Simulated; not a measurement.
**The puckered GeSe monolayer between two gates**

How does the puckered GeSe monolayer take up charge from its gate?

Calculated with an electronic-structure code; plane-wave DFT, PBE-D3(BJ), built-in PAW.

### 1. Starting point

The cell holds 4 atoms: 2 Ge and 2 Se. Its edges and angles: a = 4.260 Å, b = 3.980 Å, c = 36.196 Å, α = 90.0°, β = 90.0°, γ = 90.0°. Vacuum lies along c.

### 2. Relaxing the slab

The starting cell is a guess, so the in-plane lattice and the atoms are relaxed first, with the slab cut off from its images along the normal.

File input.yaml:

```yaml
crystal:
  lattice:
    - [4.26, 0.0, 0.0]
    - [0.0, 3.98, 0.0]
    - [0.0, 0.0, 36.1959999996]
  atoms:
    - { symbol: Ge, position: [0.06, 0.0, 0.4641396839] }
    - { symbol: Se, position: [0.44, 0.5, 0.4669024202] }
    - { symbol: Se, position: [0.94, 0.0, 0.5330975798] }
    - { symbol: Ge, position: [0.56, 0.5, 0.5358603161] }
  periodic: [true, true, false]
kpoints:
  mp_grid: { grid: [8, 8, 1] }
hamiltonian:
  xc: pbe
  dispersion: d3bj
scf:
  occupations: { method: fermi_dirac, width: 0.05 }
  convergence: { dr2_threshold: 1.0e-09 }
relax:
  f_tol: 0.004
  max_steps: 90
  cell: {}
output:
  write_potential: true
  write_density: true
  volumetric_format: npy
```

Launch:

```sh
> dft run input.yaml --threads 4 --pin off --max-ram 16384MiB --backend cpu --events-out ev --progress --plain --runs-dir out
```

Numbers of over 12 decimals in the logs are rounded to 6 here.

Output:

```text
Warning: relax.cell: scf.convergence.dr2_threshold = 1e-9 eV is looser than the 2.52112678915e-10 eV advised for a relaxation that steers and ends on the stress (1e-10 eV for each atom of the cell: 4, times the square of relax.cell.stress_2d_tol = 0.05 N/m over 12.6 Å (the atoms' height at the walk's start and 5 Å past either face), 3.970e-2 GPa, over a crystal's default 0.05). What an SCF threshold leaves in a stress goes as its square root, and in the free energy as the threshold itself, and one threshold admits the most on a small cell: [figures from the program's tests cut] Set scf.convergence.dr2_threshold to 2.52112678915e-10 eV or tighter. [rest of the remark cut]
Engine: dft, aarch64-unknown-linux-gnu
Pseudopotentials: kind: paw
Pseudopotential: Ge, paw, valence charge 14, recommended cutoff 420 eV (normal), Ge.paw
Pseudopotential: Se, paw, valence charge 16, recommended cutoff 420 eV (normal), Se.paw
Functional definition: PBE
  parameter kappa = 0.804
  parameter beta = 0.066725
  exchange = pbe_x(kappa = kappa, mu = beta*pi^2/3)
  correlation = pbe_c(beta = beta)
Crystal: 4 atoms, lattice volume = 613.696 Å³
Basis set: ecut = 420 eV, 12031 PW (Γ), exchange–correlation on 60×54×486 points (8 copies of the dense FFT grid, shifted against one another)
Bands: 36, of which v1, the nominal top of the filled ones, is band 30 counted from 1 (29 counted from 0)
Symmetry: 4 space group operations
Space group: Pmn21 (ITA 31), of the structure as read, at distance tolerance 8.5e-5 Å
k-points: 25 of 64 (time reversal used)
Non-local potential: Ge, projectors of the file, l = 0: 2, l = 1: 2, l = 2: 3, l = 3: 1
Non-local potential: Se, projectors of the file, l = 0: 2, l = 1: 2, l = 2: 3, l = 3: 1
PAW form: soft (Blöchl's): semilocal exchange-correlation on the pseudo side does not see the compensation charge
PAW one-centre angular grid: Ge, 590 points (default); XC on 64 Gauss nodes
PAW one-centre angular grid: Se, 590 points (default); XC on 64 Gauss nodes
Initial density: superposition of atomic densities (neutral atoms: chi_scale 0, normalization atom), corrected by the library's trained network
Initial wavefunctions: pseudopotential atomic-orbital guess
Functional: x = pbe(κ = 0.804, μ = 0.219515), c = pbe(β = 0.066725)
SCF iter   1: F=—  HF=-19529.791947 eV  |F-HF|=—  |Δ(HF+E_count)|=         —  Δρ=8.82e-4  dr2=1.17e-2  ethr=1.77e-3  ⟨swp⟩=9.8  Hψ=4303  notcnv=0
preconditioner: auto → Resta (q_TF=auto, 1.852 Å⁻¹)  ε∞=1.6  [insulator: Δε(μ)=1.334 eV  Ē_g=9.029 eV  σ=0.050 eV  W_gap=1.00  n_scr=68 (ndim 8)  ℏωp=6.7 eV  f_vac=0.813  D(μ)=0.00/eV (n_scr^D=0)  ε∞_Penn≈1.6  vacuum switching on, ρ_ref=5.9e-3 e/Å³]
SCF iter   2: F=—  HF=-19529.786605 eV  |F-HF|=—  |Δ(HF+E_count)|=   5.34e-3  Δρ=4.08e-4  dr2=1.48e-3  ethr=1.95e-5  ⟨swp⟩=3.1  Hψ=1945  notcnv=0  defer=27
SCF iter   3: F=—  HF=-19529.786891 eV  |F-HF|=—  |Δ(HF+E_count)|=   2.86e-4  Δρ=1.30e-4  dr2=2.33e-4  ethr=2.47e-6  ⟨swp⟩=2.9  Hψ=1575  notcnv=0  defer=27
SCF iter   4: F=—  HF=-19529.786959 eV  |F-HF|=—  |Δ(HF+E_count)|=   6.75e-5  Δρ=3.95e-5  dr2=1.88e-5  ethr=3.89e-7  ⟨swp⟩=2.4  Hψ=1199  notcnv=0  defer=27
SCF iter   5: F=—  HF=-19529.786990 eV  |F-HF|=—  |Δ(HF+E_count)|=   3.12e-5  Δρ=1.45e-5  dr2=1.12e-6  ethr=3.14e-8  ⟨swp⟩=3.5  Hψ=1629  notcnv=0  defer=27
SCF iter   6: F=—  HF=-19529.787074 eV  |F-HF|=—  |Δ(HF+E_count)|=   8.36e-5  Δρ=5.56e-6  dr2=1.65e-7  ethr=1.87e-9  ⟨swp⟩=2.9  Hψ=1529  notcnv=0  defer=27
SCF iter   7: F=—  HF=-19529.787074 eV  |F-HF|=—  |Δ(HF+E_count)|=   2.39e-7  Δρ=9.66e-7  dr2=4.63e-9  ethr=2.75e-10  ⟨swp⟩=3.0  Hψ=1597  notcnv=0  defer=27
SCF iter   8: F=-19529.787074 eV  HF=-19529.787074 eV  |F-HF|=4.50e-9  |Δ(HF+E_count)|=   1.48e-8  Δρ=3.06e-7  dr2=9.82e-10  ethr=1.67e-12  ⟨swp⟩=11.2  Hψ=6158  notcnv=0
SCF 1 converged in 8 iterations: F = -19529.787074 eV  dr2 = 9.82e-10
  greatest PAW one-centre occupation: 1.000 electrons in one spin orbital (limit 2), on the Se atom at site 1 (counted from 0), in its partial waves of l = 2
relax step   1: F+E_penalty+E_count = -19529.78707398 eV  Δ(F+E_penalty+E_count) = +0.000e0 eV  max|allowed force component| = 4.965e-1 eV/Å  Δτ_max = 0.0000 Å  P = +0.873 N/m  Ω = 613.696 Å³  fix = [c, alpha, beta]  reactions: c +0.000 N/m  (8 SCF iters, accepted)
Crystal: 4 atoms, lattice volume = 606.477 Å³
Basis set: ecut = 420 eV, 11899 PW (Γ), exchange–correlation on 60×54×486 points (8 copies of the dense FFT grid, shifted against one another)
Initial density: handed on by an earlier stage of this run
Initial wavefunctions: those handed on with the density
iter 1 solved again at ethr=4.02e-5 eV; its pass at ethr=3.10e-3 eV (dr2=2.41e-2 eV) is discarded
SCF iter   1: F=—  HF=-19529.860638 eV  |F-HF|=—  |Δ(HF+E_count)|=         —  Δρ=1.70e-3  dr2=2.36e-2  ethr=4.02e-5  ⟨swp⟩=2.2  Hψ=5343  notcnv=0
preconditioner: auto → Resta (q_TF=auto, 1.855 Å⁻¹)  ε∞=1.6  [insulator: Δε(μ)=1.222 eV  Ē_g=8.926 eV  σ=0.050 eV  W_gap=1.00  n_scr=68 (ndim 8)  ℏωp=6.7 eV  f_vac=0.814  D(μ)=0.00/eV (n_scr^D=0)  ε∞_Penn≈1.6  vacuum switching on, ρ_ref=5.8e-3 e/Å³]
SCF iter   2: F=—  HF=-19529.855487 eV  |F-HF|=—  |Δ(HF+E_count)|=   5.15e-3  Δρ=7.66e-4  dr2=2.95e-3  ethr=3.93e-5  ⟨swp⟩=2.0  Hψ=1219  notcnv=0
SCF iter   3: F=—  HF=-19529.855376 eV  |F-HF|=—  |Δ(HF+E_count)|=   1.11e-4  Δρ=2.89e-4  dr2=4.84e-4  ethr=4.91e-6  ⟨swp⟩=3.6  Hψ=1918  notcnv=0
SCF iter   4: F=—  HF=-19529.855394 eV  |F-HF|=—  |Δ(HF+E_count)|=   1.80e-5  Δρ=7.13e-5  dr2=2.29e-5  ethr=8.07e-7  ⟨swp⟩=3.3  Hψ=1699  notcnv=0
SCF iter   5: F=—  HF=-19529.855398 eV  |F-HF|=—  |Δ(HF+E_count)|=   4.78e-6  Δρ=1.54e-5  dr2=1.15e-6  ethr=3.81e-8  ⟨swp⟩=3.7  Hψ=1937  notcnv=0
SCF iter   6: F=—  HF=-19529.855481 eV  |F-HF|=—  |Δ(HF+E_count)|=   8.26e-5  Δρ=3.76e-6  dr2=5.64e-8  ethr=1.92e-9  ⟨swp⟩=2.8  Hψ=1763  notcnv=0
SCF iter   7: F=—  HF=-19529.855481 eV  |F-HF|=—  |Δ(HF+E_count)|=   1.15e-7  Δρ=1.06e-6  dr2=6.23e-9  ethr=9.40e-11  ⟨swp⟩=3.5  Hψ=1938  notcnv=0
SCF iter   8: F=-19529.855481 eV  HF=-19529.855481 eV  |F-HF|=2.48e-9  |Δ(HF+E_count)|=   2.18e-8  Δρ=3.00e-7  dr2=4.80e-10  ethr=1.67e-12  ⟨swp⟩=10.9  Hψ=5892  notcnv=0
SCF 2 converged in 8 iterations: F = -19529.855481 eV  dr2 = 4.80e-10
  greatest PAW one-centre occupation: 1.000 electrons in one spin orbital (limit 2), on the Se atom at site 2 (counted from 0), in its partial waves of l = 2
[...]
SCF iter   2: F=—  HF=-19529.863316 eV  |F-HF|=—  |Δ(HF+E_count)|=   1.10e-3  Δρ=8.93e-4  dr2=2.70e-3  ethr=2.08e-5  ⟨swp⟩=2.0  Hψ=1132  notcnv=0
SCF iter   3: F=—  HF=-19529.863537 eV  |F-HF|=—  |Δ(HF+E_count)|=   2.21e-4  Δρ=2.50e-4  dr2=7.58e-4  ethr=4.51e-6  ⟨swp⟩=3.6  Hψ=1900  notcnv=0
SCF iter   4: F=—  HF=-19529.863356 eV  |F-HF|=—  |Δ(HF+E_count)|=   1.82e-4  Δρ=4.15e-5  dr2=7.38e-6  ethr=1.26e-6  ⟨swp⟩=3.7  Hψ=1817  notcnv=0
SCF iter   5: F=—  HF=-19529.863348 eV  |F-HF|=—  |Δ(HF+E_count)|=   7.81e-6  Δρ=1.14e-5  dr2=1.40e-6  ethr=1.23e-8  ⟨swp⟩=3.0  Hψ=1816  notcnv=0
SCF iter   6: F=—  HF=-19529.863428 eV  |F-HF|=—  |Δ(HF+E_count)|=   8.04e-5  Δρ=3.84e-6  dr2=1.00e-7  ethr=2.33e-9  ⟨swp⟩=2.6  Hψ=1218  notcnv=0
SCF iter   7: F=—  HF=-19529.863428 eV  |F-HF|=—  |Δ(HF+E_count)|=   9.44e-8  Δρ=1.01e-6  dr2=1.03e-8  ethr=1.67e-10  ⟨swp⟩=3.0  Hψ=1864  notcnv=0
SCF iter   8: F=-19529.863428 eV  HF=-19529.863428 eV  |F-HF|=1.88e-9  |Δ(HF+E_count)|=   1.78e-8  Δρ=2.82e-7  dr2=3.50e-10  ethr=1.67e-12  ⟨swp⟩=8.6  Hψ=6512  notcnv=0
SCF 3 converged in 8 iterations: F = -19529.863428 eV  dr2 = 3.50e-10
relax step   3: F+E_penalty+E_count = -19529.86342847 eV  Δ(F+E_penalty+E_count) = -7.947e-3 eV  max|allowed force component| = 8.307e-2 eV/Å  Δτ_max = 0.0864 Å  P = -0.012 N/m  Ω = 608.574 Å³  energy of the carried Pulay correction = +9.311e-5 eV  fix = [c, alpha, beta]  reactions: c +0.000 N/m  (8 SCF iters, accepted)
[...]
relax step   4: F+E_penalty+E_count = -19529.86631929 eV  Δ(F+E_penalty+E_count) = -2.891e-3 eV  max|allowed force component| = 1.615e-2 eV/Å  Δτ_max = 0.0341 Å  P = +0.072 N/m  Ω = 608.729 Å³  energy of the carried Pulay correction = +9.029e-5 eV  fix = [c, alpha, beta]  reactions: c +0.000 N/m  (7 SCF iters, accepted)
[...]
relax step   5: F+E_penalty+E_count = -19529.86656506 eV  Δ(F+E_penalty+E_count) = -2.458e-4 eV  max|allowed force component| = 9.754e-3 eV/Å  Δτ_max = 0.0080 Å  P = +0.173 N/m  Ω = 606.608 Å³  energy of the carried Pulay correction = +1.291e-4 eV  fix = [c, alpha, beta]  reactions: c +0.000 N/m  (7 SCF iters, accepted)
[...]
relax step   6: F+E_penalty+E_count = -19529.86705047 eV  Δ(F+E_penalty+E_count) = -4.854e-4 eV  max|allowed force component| = 3.576e-3 eV/Å  Δτ_max = 0.0037 Å  P = +0.056 N/m  Ω = 607.923 Å³  energy of the carried Pulay correction = +1.050e-4 eV  fix = [c, alpha, beta]  reactions: c +0.000 N/m  (6 SCF iters, accepted)
[...]
relax step   7: F+E_penalty+E_count = -19529.86717857 eV  Δ(F+E_penalty+E_count) = -1.281e-4 eV  max|allowed force component| = 3.434e-4 eV/Å  Δτ_max = 0.0024 Å  P = +0.002 N/m  Ω = 608.427 Å³  energy of the carried Pulay correction = +9.580e-5 eV  fix = [c, alpha, beta]  reactions: c +0.000 N/m  (6 SCF iters, accepted)
Initial wavefunctions: pseudopotential atomic-orbital guess (no wavefunctions were taken with the density)
iter 1 solved again at ethr=1.62e-7 eV; its pass at ethr=3.10e-3 eV (dr2=9.71e-5 eV) is discarded
SCF iter   1: F=—  HF=-19529.867024 eV  |F-HF|=—  |Δ(HF+E_count)|=         —  Δρ=2.10e-6  dr2=1.08e-8  ethr=1.62e-7  ⟨swp⟩=5.8  Hψ=7311  notcnv=0
eigensolver tolerance schedule: the retry pair's looser diagonalisation over-reported the residual by 8953.83 of it (diagonalisation noise at 0.88 of the residual, at the tolerance the schedule requests for it); recorded, not acted on — ethr = c·dr2/N_el stays at c = 1.0e-1
preconditioner: auto → Resta (q_TF=auto, 1.854 Å⁻¹)  ε∞=1.6  [insulator: Δε(μ)=1.186 eV  Ē_g=8.900 eV  σ=0.050 eV  W_gap=1.00  n_scr=68 (ndim 8)  ℏωp=6.7 eV  f_vac=0.815  D(μ)=0.00/eV (n_scr^D=0)  ε∞_Penn≈1.6  vacuum switching on, ρ_ref=5.7e-3 e/Å³]
SCF iter   2: F=—  HF=-19529.867087 eV  |F-HF|=—  |Δ(HF+E_count)|=   6.28e-5  Δρ=1.45e-6  dr2=7.03e-9  ethr=1.81e-11  ⟨swp⟩=5.0  Hψ=2966  notcnv=0
SCF iter   3: F=—  HF=-19529.867087 eV  |F-HF|=—  |Δ(HF+E_count)|=   2.75e-9  Δρ=6.25e-7  dr2=1.15e-9  ethr=1.17e-11  ⟨swp⟩=2.4  Hψ=1188  notcnv=0
SCF iter   4: F=-19529.867087 eV  HF=-19529.867087 eV  |F-HF|=3.64e-12  |Δ(HF+E_count)|=  6.95e-10  Δρ=1.02e-7  dr2=8.41e-11  ethr=1.67e-12  ⟨swp⟩=15.0  Hψ=6210  notcnv=0
SCF 8 converged in 4 iterations: F = -19529.867087 eV  dr2 = 8.41e-11
relax step   8: F+E_penalty+E_count = -19529.86708725 eV  Δ(F+E_penalty+E_count) = +9.132e-5 eV  max|allowed force component| = 3.601e-4 eV/Å  Δτ_max = 0.0000 Å  P = +0.001 N/m  Ω = 608.427 Å³  fix = [c, alpha, beta]  reactions: c +0.000 N/m  stress off target by 1.14e-2 N/m on what of the cell is left free  SCF on the basis re-selected at this cell (its energy is not comparable with the rows above)  (4 SCF iters)
basis re-selected at this cell: Δ(F+E_penalty+E_count) = +9.132e-5 eV, ΔP = -0.000 N/m vs the last step (what re-selecting the basis moved, of the pressure what is left beyond the Pulay correction that the steps carried, after the strain that the cell walked since its last selection, with what the two solves' SCF thresholds leave and, on support functions, any second-order correction that the steps lacked; it is no m [...]
SCF converged after 4 iterations
Free energy (F): -19529.867087 eV
Harris-Foulkes:  -19529.867087 eV  (|F-HF|=3.64e-12)
Internal energy: -19529.867086 eV  (E = F + TS)
E sigma→0 (E₀):  -19529.867087 eV
Entropy (-TS):   -0.000001 eV (-0.000 meV/atom)
Fermi energy:    -3.921935 eV
--- Per-component energies (eV) ---
  E_band       = -1825.171699
  E_kinetic    = 454.187704
  E_local      = -155054.178828  (includes V_loc(G=0)·N_el)
  E_nonlocal   = -363.438527
  E_hartree    = 76815.122001
  E_xc         = -358.168739
  E_vxc        = -323.086395  (∫ρ·V_xc dr)
  E_paw        = -7851.955106  (= ΣΔE_a)
  E_vpaw       = -168.897616  (= ΣTr[D̂ρ^β])
  E_aug_tail   = -0.000618  (compensation charges beyond the density's cutoff)
  E_ewald      = 66829.506561
  E_disp       = -0.941535  (pairwise vdW)
  E_smearing   = -0.000001  (= −TS)
  E_closure    = -0.000000  (closes the sum)
  Σ components = -19529.867087   (vs F -19529.867087, Δ=0.00e0)
--- Forces (eV/Å), atoms counted from 1 ---
  atom   1  Ge     0.00024189     0.00000000    -0.00010232
  atom   2  Se    -0.00024138     0.00000000    -0.00036013
  atom   3  Se    -0.00024138     0.00000000     0.00036013
  atom   4  Ge     0.00024189     0.00000000     0.00010232
  max |Σ_I F_I| component: 1.03e-6 eV/Å
--- 2D stress c σ (N/m, compression-positive) ---
       -0.008571       0.000000      -0.000000
        0.000000       0.011420       0.000000
       -0.000000       0.000000       0.000000
  P = ½ c Tr σ = 0.0014 N/m
--- Band table (eV; the first three rows and the last of 25) ---
  k-point 0: bands = [... 26 lower, -7.7691, -6.3965, -6.3672, -5.2659, -2.9399, -1.7013, -1.0152, -0.4375, ... 2 higher]
  k-point 1: bands = [... 26 lower, -7.6430, -6.5137, -5.9807, -5.3130, -2.9173, -1.3448, -1.2710, -0.9481, ... 2 higher]
  k-point 2: bands = [... 26 lower, -7.3134, -6.4244, -5.5082, -5.4487, -2.7685, -2.4574, -1.9036, -1.1741, ... 2 higher]
  k-point 24: bands = [... 26 lower, -8.2511, -8.2511, -6.3668, -6.3668, -1.3297, -1.3297, 0.5774, 0.5774, ... 2 higher]
  the weakly bound empty levels are not read free of the cell's end (no_gap_told)
--- Relaxed structure (7 steps of the walk, 7 accepted, 1 SCFs on fresh bases) ---
  F+E_penalty+E_count = -19529.86708725 eV   max|allowed force component| = 3.601e-4 eV/Å   (the final SCF, on the basis selected at the relaxed cell)
  cell:  # Å, volume = 608.4274 Å³
    - [4.247048, 0, 0]
    - [0, 3.957865, 0]
    - [0, 0, 36.1959999996]
  atoms:
    - { symbol: Ge, position: [0.041662, 1.181285416597022e-18, 0.466480] }
    - { symbol: Se, position: [0.458338, 0.500000, 0.464198] }
    - { symbol: Se, position: [0.958338, 1.3653248561410214e-18, 0.535802] }
    - { symbol: Ge, position: [0.541662, 0.500000, 0.533520] }
```

Elapsed: 1.7 min, on 4 threads of Arm Neoverse V1, shared host; peak memory 1.2 GiB.

Relaxation path:

```tsv
step	energy less that of the first step (eV)	largest force component (eV/Å)	volume (Å³)
1	0.0000	0.4965	613.70
2	-0.0684	0.1646	606.48
3	-0.0764	0.0831	608.57
4	-0.0792	0.0161	608.73
5	-0.0795	0.0098	606.61
6	-0.0800	0.0036	607.92
7	-0.0801	0.0003	608.43
8*	-0.0800	0.0004	608.43
```

Relaxation steps marked * repeat the geometry before them on a plane-wave basis chosen anew for their cell, so energy and pressure can jump there.

Forces are held to the 4 operations that the run works with; a distortion that breaks them can't arise in this run.

```tsv
cell as run	before	after	change
a (Å)	4.260	4.247	-0.3 %
b (Å)	3.980	3.958	-0.6 %
```

The atoms that moved most (Å, along periodic axes as changes of fractional coordinates times the final cell, across vacuum about the mean position):

```tsv
atom	dx	dy	dz	length
Se3	0.078	0.000	0.098	0.125
Se2	0.078	0.000	-0.098	0.125
Ge4	-0.078	0.000	-0.085	0.115
Ge1	-0.078	0.000	0.085	0.115
```

Final coordinates:

```xyz
4
Lattice="4.2470 0.0000 0.0000 0.0000 3.9579 0.0000 0.0000 0.0000 36.1960" Properties=species:S:1:pos:R:3
Ge    0.1769    0.0000   16.8847
Se    1.9466    1.9789   16.8021
Se    4.0701    0.0000   19.3939
Ge    2.3005    1.9789   19.3113
```

The lattice constant a goes from 4.260 to 4.247 Å.

(Continued in part 2 of 4.)

[Logs are printed without paths, hosts, clocks, repeated set-up lines and the standing remarks that a program may print on its own settings, such as how far it seeks lower states.]

[Hosts, paths, dates, database ids (printed as entryN), source tags and the programs' standing remarks are cut or masked in the printed files.]

[Maps of the electrostatic potential energy from the program leave out the sawtooth potential of an applied field or a dipole correction, so their vacuum need not be flat; planar profiles and work functions include it.]
